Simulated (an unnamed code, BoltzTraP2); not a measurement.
# Strain and the band edges of HfPbS3 (invented, started as perovskite)

Wanted: volume and shear deformation potentials of HfPbS3 (invented, started as perovskite), with elastic constants from the same runs. The cell was relaxed beforehand at this level; its volume lies 7.5 % under that of the starting entry.

Calculated with the unnamed code; DFT PBE, scalar-relativistic, plane waves, PAW.

Report form: the programs' logs are mostly left out.

## (1) The starting structure

The structure is cubic, space group Pm-3m (No. 221). The conventional cell has a = 4.970 Å, b = 4.970 Å, c = 4.970 Å, α = 90.00°, β = 90.00°, γ = 90.00°. Pb has 12 S at 3.51 Å nearest. Nearest to Hf lie 6 S at 2.48 Å. Nearest to S lie 2 Hf at 2.48 Å. Farther neighbours and most contacts between anions are not listed.

## (2) Tighter thresholds

The runs that follow take small differences, which need a base closer to rest than an ordinary relaxation gives.

input.yaml

```yaml
crystal:
  lattice:
    - [4.9695757804, 0.0, 0.0]
    - [0.0, 4.9695757804, 0.0]
    - [0.0, 0.0, 4.9695757804]
  atoms:
    - { symbol: Pb, position: [0.0, 0.0, 0.0] }
    - { symbol: Hf, position: [0.5, 0.5, 0.5] }
    - { symbol: S, position: [0.5, 0.5, 0.0] }
    - { symbol: S, position: [0.5, 0.0, 0.5] }
    - { symbol: S, position: [0.0, 0.5, 0.5] }
kpoints:
  mp_grid: { grid: [6, 6, 6] }
hamiltonian:
  xc: pbe
scf:
  occupations: { method: fixed }
output:
  forces: true
  stress: true
  eigenvalues: true
relax:
  adjacent_minimum: "off"
  f_tol: 0.001
  max_steps: 60
  cell: { stress_tol: 0.01 }
```

Run with:

```bash
dft run input.yaml --threads 4 --pin off --max-ram 9216MiB --backend cpu --events-out ev --progress --plain --runs-dir out
```

Wall time 5.1 s (4 threads of Intel Xeon Platinum 8488C (Sapphire Rapids), shared host); peak memory 0.57 GiB.

Little changed from the start: no atom moved by 0.005 Å and no cell edge by 0.1 %.

Numbers from this step:

```
free energy                         : -30338.5804 eV
pressure                            : 0.004529 GPa
energy per atom                     : -6067.7161 eV
volume per atom                     : 24.54 Å³
VBM k                               : -0.5, -0.5, -0.5
CBM k                               : 0, 0, -0.5
gap on the ground-state mesh        : 0.7173 eV
direct gap on the ground-state mesh : 0.9920 eV
```

## (3) Effective masses

The curvature is taken from levels at small steps around each extremum, in 13 directions and at two step lengths.

input.yaml

```yaml
crystal:
  lattice:
    - [4.9691662789, 0.0, 0.0]
    - [0.0, 4.9691662789, 0.0]
    - [0.0, 0.0, 4.9691662789]
  atoms:
    - { symbol: Pb, position: [0.0, 0.0, 0.0] }
    - { symbol: Hf, position: [0.5, 0.5, 0.5] }
    - { symbol: S, position: [0.5, 0.5, 0.0] }
    - { symbol: S, position: [0.5, 0.0, 0.5] }
    - { symbol: S, position: [0.0, 0.5, 0.5] }
kpoints:
  mp_grid: { grid: [6, 6, 6] }
hamiltonian:
  xc: pbe
scf:
  occupations: { method: gaussian, width: 0.01 }
  n_extra_bands: 11
output:
  eigenvalues: true
  eigenstates:
    kpoints:
      - [0.0, 0.0, -0.5]
      - [0.006326939, 0.0, -0.5]
      - [0.0, 0.006326939, -0.5]
      - [0.0, 0.0, -0.493673061]
      - [0.004473821, 0.004473821, -0.5]
      - [0.004473821, -0.004473821, -0.5]
      - [0.004473821, 0.0, -0.495526179]
      - [0.004473821, 0.0, -0.504473821]
      [... 204 more points cut here ...]
checkpoint:
  read: start.run
  write: ck
  compress: false
  write_wavefunctions: false
  write_every: 100000
```

Elapsed: 10 s, on 4 threads; peak memory 0.79 GiB; 39 s of CPU time.

Numbers from this step:

- free energy: -30338.5806 eV
- gap: 0.7174 eV
- gap on the ground-state mesh: 0.7174 eV
- least direct gap at the extrema: 1.440 eV

Principal masses from central differences at 0.008 and 0.03 1/Å; none where several bands meet, where no mass tensor could be fitted or where the gap at the point is too small for a parabola. Band extrema:

```csv
band,point,k1,k2,k3,valleys in the zone,degeneracy,E - E_VBM (eV),direct gap there (eV),m1 (m_e),m2 (m_e),m3 (m_e),DOS mass of one valley (m_e),conductivity mass (m_e),non-parabolicity (1/eV)
conduction,X,0,0,-0.5,3,1,0.7174,1.463,0.233,0.246,0.246,0.242,0.242,-
conduction,Γ,0,0,0,1,3,0.8183,1.641,-,-,-,-,-,-
conduction,Γ-R 0.51,0.2536,0.2536,0.2526,8,1,0.7752,1.44,0.229,0.301,0.304,0.276,0.274,-
valence,R,-0.5,-0.5,-0.5,1,3,0,2.525,-,-,-,-,-,-
```

The refined gap is 0.717 eV, within a few meV of the value on the ground-state mesh. The valence top is threefold here, which spin–orbit coupling would split.

## (4) Strained cell: uniform, +0.5 %

Uniform scaling of the cell gives the volume potentials and the stiffness against it.

The cell differs from the one that the last finished run ended in (a 4.969 → 4.994 Å, b 4.969 → 4.994 Å, c 4.969 → 4.994 Å).

input.yaml

```yaml
crystal:
  lattice:
    - [4.9940121103, 0.0, 0.0]
    - [0.0, 4.9940121103, 0.0]
    - [0.0, 0.0, 4.9940121103]
  atoms:
    - { symbol: Pb, position: [0.0, 0.0, 0.0] }
    - { symbol: Hf, position: [0.5, 0.5, 0.5] }
    - { symbol: S, position: [0.5, 0.5, 0.0] }
    - { symbol: S, position: [0.5, 0.0, 0.5] }
    - { symbol: S, position: [0.0, 0.5, 0.5] }
kpoints:
  mp_grid: { grid: [4, 4, 4] }
hamiltonian:
  xc: pbe
scf:
  occupations: { method: gaussian, width: 0.01 }
  n_extra_bands: 9
output:
  forces: true
  stress: true
  eigenvalues: true
  eigenstates:
    kpoints:
      - [0.0, 0.0, 0.5]
      - [0.0, 0.5, 0.0]
      - [0.5, 0.0, 0.0]
      - [0.0, 0.0, 0.0]
      - [-0.253625667, -0.253625667, -0.252568145]
      - [-0.253625667, -0.253625667, 0.252568145]
      - [-0.253625667, -0.252568145, -0.253625667]
      - [-0.253625667, 0.252568145, -0.253625667]
      - [-0.253625667, -0.252568145, 0.253625667]
      - [-0.253625667, 0.252568145, 0.253625667]
      - [0.5, 0.5, 0.5]
  write_potential: true
  volumetric_format: npy
```

Run time: 1.4 s. Hardware: 4 threads; peak memory 0.52 GiB.

A gap read on the k-mesh alone can miss the band edges.

From the run's Fermi level; bands 1 to 29 are filled. Levels at the listed points:

```
     k1       k2       k3  band 27 (eV)  band 28 (eV)  band 29 (eV)  band 30 (eV)  band 31 (eV)  band 32 (eV)
      0        0      0.5        -1.737        -1.098        -1.098        0.3538        0.5434         1.847
      0      0.5        0        -1.737        -1.098        -1.098        0.3538        0.5434         1.847
    0.5        0        0        -1.737        -1.098        -1.098        0.3538        0.5434         1.847
      0        0        0        -1.184        -1.184        -1.184        0.4706        0.4706        0.4706
-0.2536  -0.2536  -0.2526        -1.314        -1.312        -1.002        0.4135         1.793         1.794
-0.2536  -0.2536   0.2526        -1.314        -1.312        -1.002        0.4135         1.793         1.794
-0.2536  -0.2526  -0.2536        -1.314        -1.312        -1.002        0.4135         1.793         1.794
-0.2536   0.2526  -0.2536        -1.314        -1.312        -1.002        0.4135         1.793         1.794
-0.2536  -0.2526   0.2536        -1.314        -1.312        -1.002        0.4135         1.793         1.794
-0.2536   0.2526   0.2536        -1.314        -1.312        -1.002        0.4135         1.793         1.794
    0.5      0.5      0.5       -0.3538       -0.3538       -0.3538         2.119         2.119         2.119
```

The pressure is -1.01 GPa.

## (5) Strained cell: uniform, -0.5 %

The same strain reversed: the difference of the two runs gives the linear term.

The cell differs from the one that the last finished run ended in (a 4.994 → 4.944 Å, b 4.994 → 4.944 Å, c 4.994 → 4.944 Å).

Changes to input.yaml since step 4:

```diff
@@ -2,5 +2,5 @@
   lattice:
-    - [4.9940121103, 0.0, 0.0]
-    - [0.0, 4.9940121103, 0.0]
-    - [0.0, 0.0, 4.9940121103]
+    - [4.9443204475, 0.0, 0.0]
+    - [0.0, 4.9443204475, 0.0]
+    - [0.0, 0.0, 4.9443204475]
   atoms:
```

Elapsed: 1.4 s, on 4 threads; peak memory 0.51 GiB; 4.4 s of CPU time.

From the run's Fermi level; bands 1 to 29 are filled. Levels at the listed points:

| k1 | k2 | k3 | band 27 (eV) | band 28 (eV) | band 29 (eV) | band 30 (eV) | band 31 (eV) | band 32 (eV) |
| --- | --- | --- | --- | --- | --- | --- | --- | --- |
| 0 | 0 | 0.5 | -1.743 | -1.104 | -1.104 | 0.3534 | 0.4972 | 1.905 |
| 0 | 0.5 | 0 | -1.743 | -1.104 | -1.104 | 0.3534 | 0.4972 | 1.905 |
| 0.5 | 0 | 0 | -1.743 | -1.104 | -1.104 | 0.3534 | 0.4972 | 1.905 |
| 0 | 0 | 0 | -1.173 | -1.173 | -1.173 | 0.4206 | 0.4206 | 0.4206 |
| -0.2536 | -0.2536 | -0.2526 | -1.35 | -1.348 | -1.036 | 0.4075 | 1.827 | 1.829 |
| -0.2536 | -0.2536 | 0.2526 | -1.35 | -1.348 | -1.036 | 0.4075 | 1.827 | 1.829 |
| -0.2536 | -0.2526 | -0.2536 | -1.35 | -1.348 | -1.036 | 0.4075 | 1.827 | 1.829 |
| -0.2536 | 0.2526 | -0.2536 | -1.35 | -1.348 | -1.036 | 0.4075 | 1.827 | 1.829 |
| -0.2536 | -0.2526 | 0.2536 | -1.35 | -1.348 | -1.036 | 0.4075 | 1.827 | 1.829 |
| -0.2536 | 0.2526 | 0.2536 | -1.35 | -1.348 | -1.036 | 0.4075 | 1.827 | 1.829 |
| 0.5 | 0.5 | 0.5 | -0.3534 | -0.3534 | -0.3534 | 2.192 | 2.192 | 2.192 |

The pressure is 1.34 GPa.

The run ends at a pressure of 1.34 GPa.

## (6) Strained cell: along z, +0.5 %

A stretch along z lowers the symmetry: it can split degenerate edges and shift valleys on the z axis against those on x and y.

The cell differs from the one that the last finished run ended in (a 4.944 → 4.969 Å, b 4.944 → 4.969 Å, c 4.944 → 4.994 Å).

Changes to input.yaml since step 5:

```diff
@@ -2,5 +2,5 @@
   lattice:
-    - [4.9443204475, 0.0, 0.0]
-    - [0.0, 4.9443204475, 0.0]
-    - [0.0, 0.0, 4.9443204475]
+    - [4.9691662789, 0.0, 0.0]
+    - [0.0, 4.9691662789, 0.0]
+    - [0.0, 0.0, 4.9940121103]
   atoms:
```

Run time: 1.9 s. Hardware: 4 threads; peak memory 0.54 GiB; 6.2 s of CPU time.

From the run's Fermi level; bands 1 to 29 are filled. Levels at the listed points:

| k1 | k2 | k3 | band 27 (eV) | band 28 (eV) | band 29 (eV) | band 30 (eV) | band 31 (eV) | band 32 (eV) |
| --- | --- | --- | --- | --- | --- | --- | --- | --- |
| 0 | 0 | 0.5 | -1.755 | -1.094 | -1.094 | 0.3598 | 0.5175 | 1.882 |
| 0 | 0.5 | 0 | -1.739 | -1.112 | -1.11 | 0.3431 | 0.5265 | 1.847 |
| 0.5 | 0 | 0 | -1.739 | -1.112 | -1.11 | 0.3431 | 0.5265 | 1.847 |
| 0 | 0 | 0 | -1.191 | -1.183 | -1.183 | 0.4461 | 0.451 | 0.451 |
| -0.2536 | -0.2536 | -0.2526 | -1.333 | -1.328 | -1.018 | 0.4066 | 1.795 | 1.805 |
| -0.2536 | -0.2536 | 0.2526 | -1.333 | -1.328 | -1.018 | 0.4066 | 1.795 | 1.805 |
| -0.2536 | -0.2526 | -0.2536 | -1.334 | -1.327 | -1.018 | 0.4066 | 1.794 | 1.806 |
| -0.2536 | 0.2526 | -0.2536 | -1.334 | -1.327 | -1.018 | 0.4066 | 1.794 | 1.806 |
| -0.2536 | -0.2526 | 0.2536 | -1.334 | -1.327 | -1.018 | 0.4066 | 1.794 | 1.806 |
| -0.2536 | 0.2526 | 0.2536 | -1.334 | -1.327 | -1.018 | 0.4066 | 1.794 | 1.806 |
| 0.5 | 0.5 | 0.5 | -0.3678 | -0.3678 | -0.343 | 2.136 | 2.139 | 2.139 |

At this level the gap is 0.69 eV on the k-mesh of the self-consistent run, which can miss the band edges.

## (7) Strained cell: along z, -0.5 %

The cell differs from the one that the last finished run ended in (c 4.994 → 4.944 Å).

Changes to input.yaml since step 6:

```diff
@@ -4,3 +4,3 @@
     - [0.0, 4.9691662789, 0.0]
-    - [0.0, 0.0, 4.9940121103]
+    - [0.0, 0.0, 4.9443204475]
   atoms:
```

The job ended after 2.4 s (4 threads; peak memory 0.55 GiB).

From the run's Fermi level; bands 1 to 29 are filled. Levels at the listed points:

```csv
k1,k2,k3,band 27 (eV),band 28 (eV),band 29 (eV),band 30 (eV),band 31 (eV),band 32 (eV)
0,0,0.5,-1.729,-1.112,-1.112,0.3441,0.5215,1.867
0,0.5,0,-1.744,-1.095,-1.094,0.3616,0.5123,1.895
0.5,0,0,-1.744,-1.095,-1.094,0.3616,0.5123,1.895
0,0,0,-1.178,-1.178,-1.169,0.4383,0.4383,0.4434
-0.2536,-0.2536,-0.2526,-1.339,-1.331,-1.022,0.4118,1.813,1.825
-0.2536,-0.2536,0.2526,-1.339,-1.331,-1.022,0.4118,1.813,1.825
-0.2536,-0.2526,-0.2536,-1.339,-1.332,-1.022,0.4119,1.814,1.824
-0.2536,0.2526,-0.2536,-1.339,-1.332,-1.022,0.4119,1.814,1.824
-0.2536,-0.2526,0.2536,-1.339,-1.332,-1.022,0.4119,1.814,1.824
-0.2536,0.2526,0.2536,-1.339,-1.332,-1.022,0.4119,1.814,1.824
0.5,0.5,0.5,-0.3679,-0.3442,-0.3442,2.169,2.169,2.171
```

The run ends at a pressure of 0.52 GPa.

## (8) Strained cell: shear along [111], +0.5 %

A shear along [111] gives the trigonal potential and C44.

The cell differs from the one that the last finished run ended in (c 4.944 → 4.969 Å, α 90.0 → 89.4°, β 90.0 → 89.4°, γ 90.0 → 89.4°).

Changes to input.yaml since step 7:

```diff
@@ -2,5 +2,5 @@
   lattice:
-    - [4.9691662789, 0.0, 0.0]
-    - [0.0, 4.9691662789, 0.0]
-    - [0.0, 0.0, 4.9443204475]
+    - [4.9691662789, 0.0248458314, 0.0248458314]
+    - [0.0248458314, 4.9691662789, 0.0248458314]
+    - [0.0248458314, 0.0248458314, 4.9691662789]
   atoms:
```

It took 1.8 s on 4 threads; peak memory 0.54 GiB; 5.6 s of CPU time.

From the run's Fermi level; bands 1 to 29 are filled. Levels at the listed points:

```
     k1       k2       k3  band 27 (eV)  band 28 (eV)  band 29 (eV)  band 30 (eV)  band 31 (eV)  band 32 (eV)
      0        0      0.5        -1.737        -1.148        -1.047        0.3431        0.5375         1.829
      0      0.5        0        -1.737        -1.148        -1.047        0.3431        0.5375         1.829
    0.5        0        0        -1.737        -1.148        -1.047        0.3431        0.5375         1.829
      0        0        0        -1.219        -1.145        -1.145        0.4464        0.4464         0.456
-0.2536  -0.2536  -0.2526        -1.287        -1.285       -0.9946        0.4408         1.848          1.85
-0.2536  -0.2536   0.2526        -1.354        -1.334        -1.015        0.4055         1.784         1.821
-0.2536  -0.2526  -0.2536        -1.287        -1.285       -0.9946        0.4408         1.848          1.85
-0.2536   0.2526  -0.2536        -1.354        -1.334        -1.015        0.4055         1.784         1.821
-0.2536  -0.2526   0.2536        -1.355        -1.332        -1.016        0.4056         1.784         1.822
-0.2536   0.2526   0.2536        -1.355        -1.332        -1.016        0.4056         1.784         1.822
    0.5      0.5      0.5       -0.3618       -0.3431       -0.3431         2.107         2.188         2.188
```

The run ends at a pressure of 0.13 GPa.

## (9) Strained cell: shear along [111], -0.5 %

The opposite sign, so that central differences cancel the even orders.

The cell differs from the one that the last finished run ended in (α 89.4 → 90.6°, β 89.4 → 90.6°, γ 89.4 → 90.6°).

Changes to input.yaml since step 8:

```diff
@@ -2,5 +2,5 @@
   lattice:
-    - [4.9691662789, 0.0248458314, 0.0248458314]
-    - [0.0248458314, 4.9691662789, 0.0248458314]
-    - [0.0248458314, 0.0248458314, 4.9691662789]
+    - [4.9691662789, -0.0248458314, -0.0248458314]
+    - [-0.0248458314, 4.9691662789, -0.0248458314]
+    - [-0.0248458314, -0.0248458314, 4.9691662789]
   atoms:
```

Run time: 2.1 s. Hardware: 4 threads; peak memory 0.54 GiB.

From the run's Fermi level; bands 1 to 29 are filled. Levels at the listed points:

```
     k1       k2       k3  band 27 (eV)  band 28 (eV)  band 29 (eV)  band 30 (eV)  band 31 (eV)  band 32 (eV)
      0        0      0.5         -1.74        -1.151         -1.05        0.3398        0.5347         1.823
      0      0.5        0         -1.74        -1.151         -1.05        0.3398        0.5347         1.823
    0.5        0        0         -1.74        -1.151         -1.05        0.3398        0.5347         1.823
      0        0        0         -1.19         -1.19        -1.135        0.4408        0.4495        0.4495
-0.2536  -0.2536  -0.2526        -1.371         -1.37        -1.039        0.3837         1.774         1.775
-0.2536  -0.2536   0.2526        -1.337        -1.301        -1.005        0.4206         1.805         1.843
-0.2536  -0.2526  -0.2536        -1.371         -1.37        -1.039        0.3837         1.774         1.775
-0.2536   0.2526  -0.2536        -1.337        -1.301        -1.005        0.4206         1.805         1.843
-0.2536  -0.2526   0.2536        -1.337        -1.302        -1.005        0.4205         1.806         1.842
-0.2536   0.2526   0.2536        -1.337        -1.302        -1.005        0.4205         1.806         1.842
    0.5      0.5      0.5       -0.3587       -0.3587       -0.3397          2.13          2.13         2.213
```

The run ends at a pressure of 0.13 GPa.

(Continued in part 2 of 2.)

[Launcher and loader lines and one remark on files are left out of these logs.]

[Logs are printed without paths, hosts, clocks, repeated set-up lines and the standing remarks that a program may print on its own settings, such as how far it seeks lower states.]

[Hosts, paths, dates, database ids (printed as entryN), source tags and the programs' standing remarks are cut or masked in the printed files.]
